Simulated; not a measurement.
# SiC/Be2C/ZrB2: a contact from a semiconductor to a metal, part 4 of 6

Wanted: barrier heights, local density of states and T(E) for SiC/Be2C/ZrB2. The semiconductor is SiC zinc blende(111), undoped, with its far face capped by hydrogen, and the metal is ZrB2 AlB2(0001), with Be2C fluorite(111) between them (whole trilayers). After relaxation the nearest pair at the metal is Zr–Be at 2.60 Å, at a slant. The common net has a side of 3.097 Å, which strains the semiconductor by +0.0 %, the layer between by +1.1 % and the metal by -2.6 %, against typed lattice constants near PBE's. The first steps treat the bulk crystals alone.

PBE DFT, plane waves, PAW files (the session's first sound run).

So far. Step 4 (Relaxing the interfaces): The largest force component on a free atom ends at 0.023 eV/Å. At one or more of this run's solves the program warned of density in the dipole ramp over its bound, where dipole, forces and levels can be off.

**5. The contact's transmission, atomic planes in the barrier 6, gap between the electrodes 7.77 Å**

This step: PBE DFT, plane waves, PAW files; ballistic transmission by layer matching between semi-infinite leads.

System of this step: SiC/Be2C/ZrB2. The cell holds 39 atoms: 9 C, 7 Si, 4 Be, 6 Zr, 12 B and 1 H. Cell: a = 3.097 Å, b = 3.097 Å, c = 58.403 Å, α = 90.0°, β = 90.0°, γ = 120.0°. Regions: left electrode, 14 atoms (7 C and 7 Si); barrier, 6 atoms (4 Be and 2 C); right electrode, 18 atoms (6 Zr and 12 B). Vacuum lies along c.

The semiconductor is one lead and the metal the other. The lead's open channels mark its band edges against the Fermi level.

input.yaml

```yaml
crystal:
  lattice:
    - [3.097, 0.0, 0.0]
    - [-1.5485, 2.6820806755, 0.0]
    - [0.0, 0.0, 58.4025434201]
  atoms:
    - { symbol: C, position: [0.66666667, 0.33333333, 0.1386925898] }
    - { symbol: Si, position: [0.0, 0.0, 0.1495159084] }
    - { symbol: C, position: [0.0, 0.0, 0.1819898896] }
    - { symbol: Si, position: [0.33333333, 0.66666667, 0.1928132082] }
    - { symbol: C, position: [0.33333333, 0.66666667, 0.2252871894] }
    - { symbol: Si, position: [0.66666667, 0.33333333, 0.236110508] }
    - { symbol: C, position: [0.66666667, 0.33333333, 0.2685844892] }
    - { symbol: Si, position: [0.0, 0.0, 0.2794078078] }
    - { symbol: C, position: [0.0, 0.0, 0.311881789] }
    - { symbol: Si, position: [0.33333333, 0.66666667, 0.3227051076] }
    - { symbol: C, position: [0.33333333, 0.66666667, 0.3551790888] }
    - { symbol: Si, position: [0.66666667, 0.33333333, 0.3660024074] }
    - { symbol: C, position: [0.66666667, 0.33333333, 0.3985549079] }
    - { symbol: Si, position: [0.0, 0.0, 0.4091927142] }
    - { symbol: Be, position: [0.33333333, 0.66666667, 0.4483555115] }
    - { symbol: C, position: [0.66666667, 0.33333333, 0.459927885] }
    - { symbol: Be, position: [0.0, 0.0, 0.467801453] }
    - { symbol: Be, position: [0.66666667, 0.33333333, 0.4910112032] }
    - { symbol: C, position: [0.0, 0.0, 0.5044463869] }
    - { symbol: Be, position: [0.33333333, 0.66666667, 0.509888386] }
    - { symbol: Zr, position: [0.66666667, 0.33333333, 0.5422855914] }
    - { symbol: B, position: [0.0, 0.0, 0.5725862093] }
    - { symbol: B, position: [0.33333333, 0.66666667, 0.5728433931] }
    - { symbol: Zr, position: [0.66666667, 0.33333333, 0.6035724358] }
    - { symbol: B, position: [0.0, 0.0, 0.6343024103] }
    - { symbol: B, position: [0.33333333, 0.66666667, 0.6343024103] }
    - { symbol: Zr, position: [0.66666667, 0.33333333, 0.6650323848] }
    - { symbol: B, position: [0.0, 0.0, 0.6957623593] }
    - { symbol: B, position: [0.33333333, 0.66666667, 0.6957623593] }
    - { symbol: Zr, position: [0.66666667, 0.33333333, 0.7264923338] }
    - { symbol: B, position: [0.0, 0.0, 0.7572223083] }
    - { symbol: B, position: [0.33333333, 0.66666667, 0.7572223083] }
    - { symbol: Zr, position: [0.66666667, 0.33333333, 0.7879522828] }
    - { symbol: B, position: [0.0, 0.0, 0.8186822573] }
    - { symbol: B, position: [0.33333333, 0.66666667, 0.8186822573] }
    - { symbol: Zr, position: [0.66666667, 0.33333333, 0.8494122318] }
    - { symbol: B, position: [0.0, 0.0, 0.8801422063] }
    - { symbol: B, position: [0.33333333, 0.66666667, 0.8801422063] }
    - { symbol: H, position: [0.66666667, 0.33333333, 0.1198577937] }
kpoints:
  mp_grid: { grid: [12, 12, 1] }
scf:
  occupations: { method: fermi_dirac, width: 0.1 }
  max_iter: 150
hamiltonian:
  xc: pbe
efield:
  axis: 3
  dipole_correction: true
output:
  transmission:
    kmesh: [18, 18]
    e_range: [-2.5, 2.5]
    de: 0.05
    leads: [[5, 7], [29, 32]]
  dos: { projected: true, e_range: [-6, 5], de: 0.05 }
  write_potential: true
  write_density: true
  volumetric_format: npy
  elf: true
```

Started as:

```
dft run input.yaml --threads 4 --pin off --max-ram 12288MiB --backend cpu --events-out ev --progress --plain --runs-dir out
```

Numbers of over 12 decimals in the logs are rounded to 6 here.

The log of the run:

```text
[...]
Crystal: 39 atoms, lattice volume = 485.115 Å³
Basis set: ecut = 420 eV, 9423 PW (Γ)
Bands: 130, of which v1, the nominal top of the filled ones, is band 91 counted from 1 (90 counted from 0)
Symmetry: 6 space group operations
[...]
k-points: 19 of 144 (time reversal used)
[...]
SCF iter   1: F=—  HF=-34086.901894 eV  |F-HF|=—  |Δ(HF+E_count)|=         —  Δρ=4.27e-3  dr2=2.53e0  ethr=1.77e-3  p=-0.194 e·Å  D=-7.25e-2 V/Å  ΔV_dip=4.23 eV  dr2_dipole=1.46e-1  V_vac-E_F(+/−)=6.28/2.02 eV  ⟨swp⟩=11.3  Hψ=15634  notcnv=0  defer=229
[...]
SCF iter  14: F=-34086.822776 eV  HF=-34086.822776 eV  |F-HF|=1.18e-7  |Δ(HF+E_count)|=   1.54e-8  Δρ=2.47e-6  dr2=8.09e-8  ethr=5.52e-11  p=-0.131 e·Å  D=-4.90e-2 V/Å  ΔV_dip=2.86 eV  dr2_dipole=6.92e-8  V_vac-E_F(+/−)=6.16/3.30 eV  ⟨swp⟩=20.6  Hψ=14076  notcnv=0
[...]
SCF 1 converged in 14 iterations: F = -34086.822776 eV  dr2 = 8.09e-8
[...]
transmission: 187 of 1850 steps passed
transmission: 372 of 1850 steps passed
[...]
transmission: 1850 of 1850 steps passed
WARN: The output density's exchange-correlation potential varies sharply where the density is thin. Do not read a vacuum level from v_tot or v_xc, or from such a field of the output density. On a cell that repeats whose density bears no net charge and no dipole along the vacuum's axis use v_es (v_loc + v_h of the components); under efield.dipole_correction with no amplitude use v_es + v_field, which holds any externa [...]
SCF converged after 14 iterations
Free energy (F): -34086.822776 eV
[...]
Internal energy: -34086.636650 eV  (E = F + TS)
E sigma→0 (E₀):  -34086.729713 eV
Entropy (-TS):   -0.186126 eV (-4.772 meV/atom)
Fermi energy:    8.799172 eV
Dipole field:    D = -0.049230 V/Å  (p = -0.131982 e·Å, saw-weighted, corrected)
Work function:   Φ+ = 6.1700 eV (in doubt: plateau slope 1.5e-2 eV/Å)   Φ− = 3.2964 eV
[...]
--- Band table (eV; the first three rows and the last of 19) ---
  k-point 0: bands = [... 87 lower, 9.0377, 9.2675, 9.6131, 9.6494, 9.6494, 9.7570, 9.7570, 10.0007, ... 35 higher]
  k-point 1: bands = [... 87 lower, 8.7774, 9.1247, 9.2066, 9.5359, 9.5835, 9.7677, 9.9540, 10.1315, ... 35 higher]
  k-point 2: bands = [... 87 lower, 8.2524, 8.3281, 8.8739, 9.1049, 9.4309, 10.0976, 10.1932, 10.2867, ... 35 higher]
  k-point 18: bands = [... 87 lower, 6.4839, 6.9028, 8.6218, 9.0872, 9.0873, 9.9266, 10.1031, 10.6573, ... 35 higher]
--- Transmission ---
  basis      : 73 plane waves across, 50 finite elements along
  points     : 37, standing for a mesh of 18 x 18
  energies   : 101 from -2.500000 to 2.500000 eV about the Fermi level, 0.050000 eV apart; the leads are filled to 0.000000 eV, and channels, transmission and decay are at 0.000000 eV
  crystal 0  : C1Si1, at the sites [5, 7], period 2.5287 Å, over 17.70 Å; its Hamiltonian steps by up to 2.3 meV
    offset         : up to 0.0000 Å between an atom of the period and one for which it stands
    channels       : 0.000000e0 a spin
    conductance    : none, the energies end too early or step too widely for 300 K: set another output.transmission.e_range or a lower de, or, where they end at an eighth of basis.ecutwfc, a higher one
    slowest decay  : 0.1740 /Å at (0.5000, 0.0000)
  crystal 1  : B2Zr1, at the sites [29, 32], period 3.5894 Å, over 17.95 Å; its Hamiltonian steps by up to 97.9 meV: too much for a lead, lay more layers or, if its atoms are ordered, name the step of that order
[...]
channels       : 2.067901e-1 a spin
[...]
slowest decay  : 0.0270 /Å at (0.2222, 0.2222)
  junction   : crystal 0 to crystal 1, 16.95 to 40.43 Å
    transmission   : 0.000000e0 a spin
[...]
```

Elapsed: 2.1 min, on 4 threads of Intel Xeon Platinum 8488C (Sapphire Rapids), shared host; peak memory 2.5 GiB.

This step gave:

```
free energy                                         : -34086.8228 eV
Fermi energy                                        : 8.799 eV
level to which the leads are filled                 : 0 eV from the Fermi level
transmission at the Fermi level (a spin, zone mean) : 0
channels of the lower lead                          : 0
channels of the upper lead                          : 0.2068
potential step in the lower lead                    : 2.3 meV
potential step in the upper lead                    : 97.9 meV
```

One spin. Table of transmission, zone mean by energy, zero at the Fermi level:

```
energy (eV)  transmission, zone mean
     -2.450                   0.0450
     -2.400                   0.0339
     -2.200                   0.0335
     -2.100                   0.0736
     -2.000                   0.0524
     -1.800                   0.0853
     -1.600                   0.0580
     -1.400                   0.0424
     -1.200                   0.0345
     -1.000                  0.00326
     -0.800                        0
     -0.600                        0
     -0.400                        0
     -0.200                        0
      0.000                        0
      0.200                        0
      0.400                        0
      0.600                        0
      0.800                        0
      1.000                        0
      1.200                  0.00106
      1.400                   0.0161
      1.600                   0.0445
      1.800                   0.0800
      2.000                    0.147
      2.150                    0.196
      2.200                    0.176
      2.400                    0.171
```

One spin. The open channels, zone mean by energy, zero at the Fermi level:

```
energy (eV)  lower lead  upper lead
     -2.400        1.50       0.790
     -2.200        1.35        1.04
     -2.000        1.13       0.926
     -1.800       0.824       0.815
     -1.600       0.620       0.731
     -1.400       0.435       0.787
     -1.200       0.287       0.639
     -1.000       0.120       0.472
     -0.800           0       0.546
     -0.600           0       0.318
     -0.400           0       0.225
     -0.200           0       0.299
      0.000           0       0.207
      0.200           0       0.410
      0.400           0       0.522
      0.600      0.0278       0.707
      0.800      0.0648       0.762
      1.000       0.120       0.886
      1.200       0.176        1.09
      1.400       0.213        1.25
      1.600       0.306        1.38
      1.800       0.343        1.64
      2.000       0.361        1.64
      2.200       0.472        1.65
      2.400       0.528        1.65
```

Projected DOS an atom over height of the atomic layer and energy from the Fermi level. Layers: H C Si C Si C Si C Si C Si C Si C Si Be C Be Be BeC Zr B2 Zr B2 Zr B2 Zr B2 Zr B2 Zr B2; projections on atoms miss part of the total, and the computed bands can run out at the top of the range; a column is the mean of 2 neighbouring layers, the last of those left over.

Ten even steps from '_' (0.00 states/eV) to '@' (0.86 states/eV), each cell a mean:
```
::------------......##%%@@@@@@##
::--------::--::__..%%@@%%%%##**
..::--------::..____######**##%%
..::::....::::..____##******++**
................____@@********++
____..______::::____@@++++==++==
____________....____++++==++++--
____________________++======--::
____________________++--::::..::
____________..::..__++........==
____________..++____--......::@@
______________--____........::--
::..........____..__--::----==**
::--======--::__::__++++++++++--
--********++==..--__########%%@@
--**++++******..@@..##++++++++++
--##++******++..**..**####%%%%==
--************..==..**####**++--
--++**++++++++::==::**++======::
============++::----====------::
==------======::======----::--::
++--==========::--::::::::::::--
```
Columns: height of the atomic layer (Å) from 7.55 to 50.5 (not evenly spaced); rows upwards: energy from the Fermi level (eV) from -6 to 5.

Electrostatic potential energy in the ca plane at fractional y = 0.333, with atoms of C and Si and Be and Zr and H within 0.2 Å of it. With pseudopotentials it is smooth inside the atoms' cores, unlike the true potential.

Ten even steps from '0' (-66 eV) to '9' (12 eV), each cell a mean:
```
99999988998888999865568999986557899998645789
99999624886457998730037999872003799986201479
99999401685237998620016899861002799986100379
99999635887558999741137999973114799987301479
99999988999889999875578999987567899998756789
99999999999999899998899988999889998999988999
99999999999998899999999988999999998899999999
99999999999999999988889999998888999999888999
```
Columns run along c (16.0 Å, from fractional 0.42 to 0.69 of the cell; values clipped at the 3rd and 97th percentile), rows up along a (3.1 Å). Atoms in or near the plane, at fractional coordinates: C at (0.46, 0.67), Be at (0.49, 0.67), Zr at (0.54, 0.67), Zr at (0.60, 0.67), Zr at (0.67, 0.67).

ELF in the ca plane at fractional y = 0.333, with atoms of C and Si and Be and Zr and H within 0.2 Å of it. It is the smooth field of the valence electrons, not physical close to the nuclei.

Ten even steps from '0' (0.00) to '9' (0.92), each cell a mean:
```
11245521247864567898531147888753356531157741
10011100134323797567510147746873013311486783
10000000122133896126410147503882001211682384
10011110135423787577510147767873013321487773
21356531247864457898532237888753366642146632
34689853357874123566554334666422578864222224
35799963456763102333466422443212578875422236
34689853357874224676554335676433578764212224
```
Columns run along c (16.0 Å, from fractional 0.29 to 0.57 of the cell), rows up along a (3.1 Å). Atoms in or near the plane, at fractional coordinates: Si at (0.37, 0.67), C at (0.40, 0.67), C at (0.46, 0.67), Be at (0.49, 0.67), Zr at (0.54, 0.67).

Valence density in the ca plane at fractional y = 0.333, with atoms of C and Si and Be and Zr and H within 0.2 Å of it. It is the smooth field of the valence electrons, not physical close to the nuclei.

Ten even steps from '0' (0.1 e/Å³) to '9' (3.9 e/Å³), each cell a mean:
```
00000121100000000024420000002442000000244100
00001243210000000169961000017995100002799510
00001344210000000289982000029897100003989710
00001233210000000159951000016995100002698410
00000111100000000013310000001331000000233100
00000000000001100000000111000000011100000001
00000000000001110000000111100000011110000001
00000000000001100000000011000000011100000001
```
Columns run along c (16.0 Å, from fractional 0.42 to 0.69 of the cell), rows up along a (3.1 Å). Atoms in or near the plane, at fractional coordinates: C at (0.46, 0.67), Be at (0.49, 0.67), Zr at (0.54, 0.67), Zr at (0.60, 0.67), Zr at (0.67, 0.67).

The semiconductor's channels close between -0.95 and +0.50 eV. In the worse lead the potential repeats within 98 meV, which the program flags as too much for a lead, so the metal lead, which has this step, is on the short side. At one or more of this run's solves the program warned of density in the dipole ramp over its bound, where dipole, forces and levels can be off.

(Part 4 of 6 ends here.)

[Logs are printed without paths, hosts, clocks, repeated set-up lines and the standing remarks that a program may print on its own settings, such as how far it seeks lower states.]

[Hosts, paths, dates, database ids (printed as entryN), source tags and the programs' standing remarks are cut or masked in the printed files.]
